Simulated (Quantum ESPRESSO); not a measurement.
# SiC (4H polytype, cell built by hand): band edges, effective masses and transport, part 5 of 7

Wanted: the gap, valleys, effective masses and constant-relaxation-time transport of SiC (4H polytype, cell built by hand).

Quantum ESPRESSO 7.5; DFT PBEsol, scalar-relativistic, plane waves, GBRV ultrasoft pseudopotentials.

So far, gap on the ground-state mesh (eV): step 2 (a first look on a coarse mesh) 2.11; step 3 (relaxing the structure) 2.23. The relaxed cell has a = 3.078, c = 10.075 Å (conventional setting).

## 6. Bands along a path

The levels are followed along a path through the zone.

A path through the symmetry points, for the eye.

File bands.in:

```
&CONTROL
  verbosity = 'high'
  calculation = 'bands'
  prefix      = 'x'
  outdir      = './tmp'
  pseudo_dir  = './pseudo'
/
&SYSTEM
  nbnd = 30
  ibrav       = 0
  nat         = 8
  ntyp        = 2
  ecutwfc     = 45.0
  ecutrho     = 270.0
  occupations = 'fixed'
/
&ELECTRONS
  diago_full_acc = .true.
  diago_thr_init = 1.0d-9
  conv_thr         = 1.0d-12
  mixing_beta      = 0.7
  electron_maxstep = 100
/
ATOMIC_SPECIES
 Si     28.0850  Si.upf
 C      12.0110  C.upf
CELL_PARAMETERS angstrom
     3.077758089    0.000000000    0.000000000
    -1.538879044    2.665416692    0.000000000
     0.000000000    0.000000000   10.074949602
ATOMIC_POSITIONS crystal
 Si     0.666666667   0.333333333  -0.000087004
 Si     0.000000000   0.000000000   0.249842133
 Si     0.333333333   0.666666667   0.499912996
 Si     0.000000000   0.000000000   0.749842133
 C      0.666666667   0.333333333   0.187942696
 C      0.000000000   0.000000000   0.437302175
 C      0.333333333   0.666666667   0.687942696
 C      0.000000000   0.000000000   0.937302175
K_POINTS crystal
 75
   0.000000000  0.000000000  0.000000000 1
   0.062500000  0.000000000  0.000000000 1
   0.125000000  0.000000000  0.000000000 1
   0.187500000  0.000000000  0.000000000 1
   0.250000000  0.000000000  0.000000000 1
   0.312500000  0.000000000  0.000000000 1
   0.375000000  0.000000000  0.000000000 1
   0.437500000  0.000000000  0.000000000 1
      [... 67 more points cut here ...]
```

The run is started by

```bash
$ OMP_NUM_THREADS=1 mpirun -n 4 pw.x -nk 4 -in bands.in > bands.out
```

Output:

```text
[banner, memory and clock lines left out]
Program PWSCF v.7.5

     Atomic positions and unit cell read from directory:
     ./tmp/x.save/

     Message from routine setup:
     using ibrav=0 with symmetry is DISCOURAGED, use correct ibrav instead

     G-vector sticks info

     bravais-lattice index     =            0
     lattice parameter (alat)  =       5.8161  a.u.
     unit-cell volume          =     557.7494 (a.u.)^3
     number of atoms/cell      =            8
     number of atomic types    =            2
     number of electrons       =        32.00
     number of Kohn-Sham states=           30
     kinetic-energy cutoff     =      45.0000  Ry
     charge density cutoff     =     270.0000  Ry
     Exchange-correlation= SLA  PW   PSX  PSC
                           (   1   4  10   8   0   0   0)

     celldm(1)=   5.816120  celldm(2)=   0.000000  celldm(3)=   0.000000
     celldm(4)=   0.000000  celldm(5)=   0.000000  celldm(6)=   0.000000

     crystal axes: (cart. coord. in units of alat)
               a(1) = (   1.000000   0.000000   0.000000 )
               a(2) = (  -0.500000   0.866025   0.000000 )
               a(3) = (   0.000000   0.000000   3.273470 )

     reciprocal axes: (cart. coord. in units 2 pi/alat)
               b(1) = (  1.000000  0.577350 -0.000000 )
               b(2) = (  0.000000  1.154701  0.000000 )
               b(3) = (  0.000000 -0.000000  0.305486 )

     PseudoPot. # 1 for Si read from file:
     ./pseudo/Si.upf
     Pseudo is Ultrasoft + core correction, Zval =  4.0
     Using radial grid of  899 points,  6 beta functions with:
                l(1) =   0
                l(2) =   0
                l(3) =   1
                l(4) =   1
                l(5) =   2
                l(6) =   2
     Q(r) pseudized with  8 coefficients,  rinner =    0.900   0.900   0.900
                                                       0.900   0.900

     PseudoPot. # 2 for C  read from file:
     ./pseudo/C.upf
     Pseudo is Ultrasoft + core correction, Zval =  4.0
     Using radial grid of  721 points,  4 beta functions with:
                l(1) =   0
                l(2) =   0
                l(3) =   1
                l(4) =   1
     Q(r) pseudized with  8 coefficients,  rinner =    1.100   1.100   1.100

     atomic species   valence    mass     pseudopotential
     Si                4.00    28.08500     Si( 1.00)
     C                 4.00    12.01100     C ( 1.00)

     12 Sym. Ops. (no inversion) found ( 6 have fractional translation)

   Cartesian axes

     site n.     atom                  positions (alat units)
         1        Si     tau(   1) = (   0.5000000   0.2886751  -0.0002848  )
         2        Si     tau(   2) = (   0.0000000   0.0000000   0.8178508  )
         3        Si     tau(   3) = (  -0.0000000   0.5773503   1.6364503  )
         4        Si     tau(   4) = (   0.0000000   0.0000000   2.4545859  )
         5        C      tau(   5) = (   0.5000000   0.2886751   0.6152248  )
         6        C      tau(   6) = (   0.0000000   0.0000000   1.4314957  )
         7        C      tau(   7) = (  -0.0000000   0.5773503   2.2519600  )
         8        C      tau(   8) = (   0.0000000   0.0000000   3.0682308  )

   Crystallographic axes

     site n.     atom                  positions (cryst. coord.)
         1        Si     tau(   1) = (  0.6666667  0.3333333 -0.0000870  )
         2        Si     tau(   2) = (  0.0000000  0.0000000  0.2498421  )
         3        Si     tau(   3) = (  0.3333333  0.6666667  0.4999130  )
         4        Si     tau(   4) = (  0.0000000  0.0000000  0.7498421  )
         5        C      tau(   5) = (  0.6666667  0.3333333  0.1879427  )
         6        C      tau(   6) = (  0.0000000  0.0000000  0.4373022  )
         7        C      tau(   7) = (  0.3333333  0.6666667  0.6879427  )
         8        C      tau(   8) = (  0.0000000  0.0000000  0.9373022  )

     number of k points=    75
                       cart. coord. in units 2pi/alat
        k(    1) = (   0.0000000   0.0000000   0.0000000), wk =   0.0266667
        k(    2) = (   0.0625000   0.0360844   0.0000000), wk =   0.0266667
        k(    3) = (   0.1250000   0.0721688   0.0000000), wk =   0.0266667
        k(    4) = (   0.1875000   0.1082532   0.0000000), wk =   0.0266667
        k(    5) = (   0.2500000   0.1443376   0.0000000), wk =   0.0266667
        k(    6) = (   0.3125000   0.1804220   0.0000000), wk =   0.0266667
        [...]

                       cryst. coord.
        k(    1) = (   0.0000000   0.0000000   0.0000000), wk =   0.0266667
        k(    2) = (   0.0625000  -0.0000000   0.0000000), wk =   0.0266667
        k(    3) = (   0.1250000  -0.0000000   0.0000000), wk =   0.0266667
        k(    4) = (   0.1875000  -0.0000000   0.0000000), wk =   0.0266667
        k(    5) = (   0.2500000  -0.0000000   0.0000000), wk =   0.0266667
        k(    6) = (   0.3125000   0.0000000   0.0000000), wk =   0.0266667
        [...]

     Dense  grid:    41835 G-vectors     FFT dimensions: (  32,  32, 100)

     Smooth grid:    22773 G-vectors     FFT dimensions: (  25,  25,  90)

     Dynamical RAM for                 wfc:       1.30 MB

     Dynamical RAM for     wfc (w. buffer):       1.30 MB

     Dynamical RAM for           str. fact:       1.28 MB

     Dynamical RAM for           local pot:       0.00 MB

     Dynamical RAM for          nlocal pot:       4.51 MB

     Dynamical RAM for                qrad:       2.64 MB

     Dynamical RAM for          rho,v,vnew:       4.26 MB

     Dynamical RAM for           G-vectors:       2.57 MB

     Dynamical RAM for          h,s,v(r/c):       0.16 MB

     Dynamical RAM for          <psi|beta>:       0.05 MB

     Dynamical RAM for                 psi:       2.60 MB

     Dynamical RAM for                hpsi:       2.60 MB

     Dynamical RAM for                spsi:       2.60 MB

     Dynamical RAM for      wfcinit/wfcrot:       2.62 MB

     Dynamical RAM for           addusdens:      30.80 MB

     The potential is recalculated from file :
     ./tmp/x.save/charge-density

     Starting wfcs are   32 randomized atomic wfcs

     Band Structure Calculation
     Davidson diagonalization with overlap

     Computing kpt #:     1  of    19 on this pool

     Computing kpt #:     2  of    19 on this pool

     Computing kpt #:     3  of    19 on this pool

     Computing kpt #:     4  of    19 on this pool

     Computing kpt #:     5  of    19 on this pool

     Computing kpt #:     6  of    19 on this pool

     Computing kpt #:     7  of    19 on this pool

     Computing kpt #:     8  of    19 on this pool

     Computing kpt #:     9  of    19 on this pool

     Computing kpt #:    10  of    19 on this pool

     Computing kpt #:    11  of    19 on this pool

     Computing kpt #:    12  of    19 on this pool

     Computing kpt #:    13  of    19 on this pool

     Computing kpt #:    14  of    19 on this pool

     Computing kpt #:    15  of    19 on this pool

     Computing kpt #:    16  of    19 on this pool

     Computing kpt #:    17  of    19 on this pool

     Computing kpt #:    18  of    19 on this pool

     Computing kpt #:    19  of    19 on this pool

     ethr =  1.00E-09,  avg # of iterations = 40.9

     End of band structure calculation

          k = 0.0000 0.0000 0.0000 (  2837 PWs)   bands (ev):

    -6.0221  -4.8381  -4.8021  -2.4133   0.8053   5.0821   5.1205   8.2922
     8.2922   8.7555   8.7555   8.8986   8.8986   9.4344   9.4863   9.4863
    14.5207  15.0978  15.7378  15.7396  16.3915  16.3915  16.4082  16.4082
    16.8173  17.4695  17.4695  17.7406  17.7406  18.3136

          k = 0.0625 0.0361 0.0000 (  2841 PWs)   bands (ev):

    -5.9539  -4.7721  -4.7357  -2.3554   0.8684   5.1061   5.1457   7.8849
     8.1539   8.4354   8.5800   8.6778   8.7969   9.2220   9.3890   9.4601
    14.7630  15.3139  15.7250  15.8591  16.2395  16.3545  16.4614  16.6825
    16.7953  17.3734  17.5239  17.5747  17.9942  18.6305

          k = 0.1250 0.0722 0.0000 (  2841 PWs)   bands (ev):

    -5.7502  -4.5752  -4.5378  -2.1845   1.0549   5.1470   5.1921   6.9192
     7.6397   7.7912   7.8202   8.4546   8.5348   8.5397   9.2490   9.3570
    14.6550  15.3215  15.4213  16.1044  16.3562  16.6594  16.7743  16.9788
    17.0870  17.2809  17.7387  17.9461  18.2619  18.6109

          k = 0.1875 0.1083 0.0000 (  2835 PWs)   bands (ev):

    -5.4138  -4.2516  -4.2123  -1.9100   1.3548   5.0068   5.1121   5.8054
     6.7565   6.8985   7.4147   7.6468   8.1410   8.1946   9.0027   9.1696
    13.9029  14.5739  14.9588  16.1323  16.5338  16.9384  17.0844  17.2858
    17.4812  17.7250  18.0942  18.5067  18.7839  19.2564

     [... levels at further points cut ...]
          k = 0.3333 0.5774 0.0000 (  2856 PWs)   bands (ev):

    -1.5129  -1.2979  -1.2979  -1.2061   1.7742   2.1780   2.1780   3.2283
     3.2283   3.3102   5.0691   5.0691   5.4532   6.5823   6.5823   7.8073
    13.3475  13.3475  14.5922  14.9835  14.9835  18.3296  18.3296  18.3336
    19.2063  19.8492  20.0929  20.0929  20.9154  20.9154

     XML data file, pseudopotentials, collected wavefunctions
```

The job ended after 21 s (4 MPI ranks of Arm Neoverse V2, shared host; peak memory 0.09 GiB).

The electronic bands at the labelled points (eV, zero at the Fermi or highest occupied level of the dense run; v1 is the highest filled band, c1 the lowest empty one):

```
    point     v4     v3     v2     v1    c1    c2    c3    c4
        Γ  -0.59  -0.05   0.00   0.00  5.03  5.61  6.25  6.25
  halfway  -1.68  -1.64  -0.84  -0.55  3.68  4.20  4.97  6.03
        M  -2.38  -2.23  -1.59  -1.13  2.12  2.24  4.11  4.66
  halfway  -3.24  -2.58  -1.94  -1.86  3.04  3.89  4.60  5.98
        K  -4.03  -2.90  -2.90  -1.68  3.86  3.86  5.11  5.50
  halfway  -2.53  -2.10  -1.57  -0.94  4.60  4.83  5.20  6.23
        Γ  -0.59  -0.05   0.00   0.00  5.03  5.61  6.25  6.25
  halfway  -0.42  -0.42  -0.06  -0.06  5.09  5.46  6.44  6.51
        A  -0.21  -0.21  -0.21  -0.21  5.24  5.24  6.70  6.70
  halfway  -1.28  -1.28  -0.92  -0.92  3.85  3.85  5.47  5.47
        L  -2.53  -2.53  -1.56  -1.56  2.53  2.53  4.11  4.11
  halfway  -3.25  -3.25  -2.06  -2.06  3.42  3.42  5.40  5.40
        H  -2.77  -2.77  -2.47  -2.47  3.12  3.12  6.61  6.61
  halfway  -2.17  -2.17  -1.05  -1.05  4.86  4.86  5.43  5.43
        A  -0.21  -0.21  -0.21  -0.21  5.24  5.24  6.70  6.70
jump to L  -2.53  -2.53  -1.56  -1.56  2.53  2.53  4.11  4.11
  halfway  -2.51  -1.98  -1.91  -1.25  2.36  2.36  3.91  4.69
        M  -2.38  -2.23  -1.59  -1.13  2.12  2.24  4.11  4.66
jump to H  -2.77  -2.77  -2.47  -2.47  3.12  3.12  6.61  6.61
  halfway  -3.61  -2.67  -2.67  -2.01  3.43  3.43  5.54  6.09
        K  -4.03  -2.90  -2.90  -1.68  3.86  3.86  5.11  5.50
```

On this path the gap is indirect, 2.12 eV, with the valence top at Γ and the conduction bottom at M. The least direct gap is 3.25 eV.

(Continued in part 6 of 7.)

[Launcher and loader lines and one remark on files are left out of these logs.]

[Logs are printed without paths, hosts, clocks, repeated set-up lines and the standing remarks that a program may print on its own settings, such as how far it seeks lower states.]

[Hosts, paths, dates, database ids (printed as entryN), source tags and the programs' standing remarks are cut or masked in the printed files.]
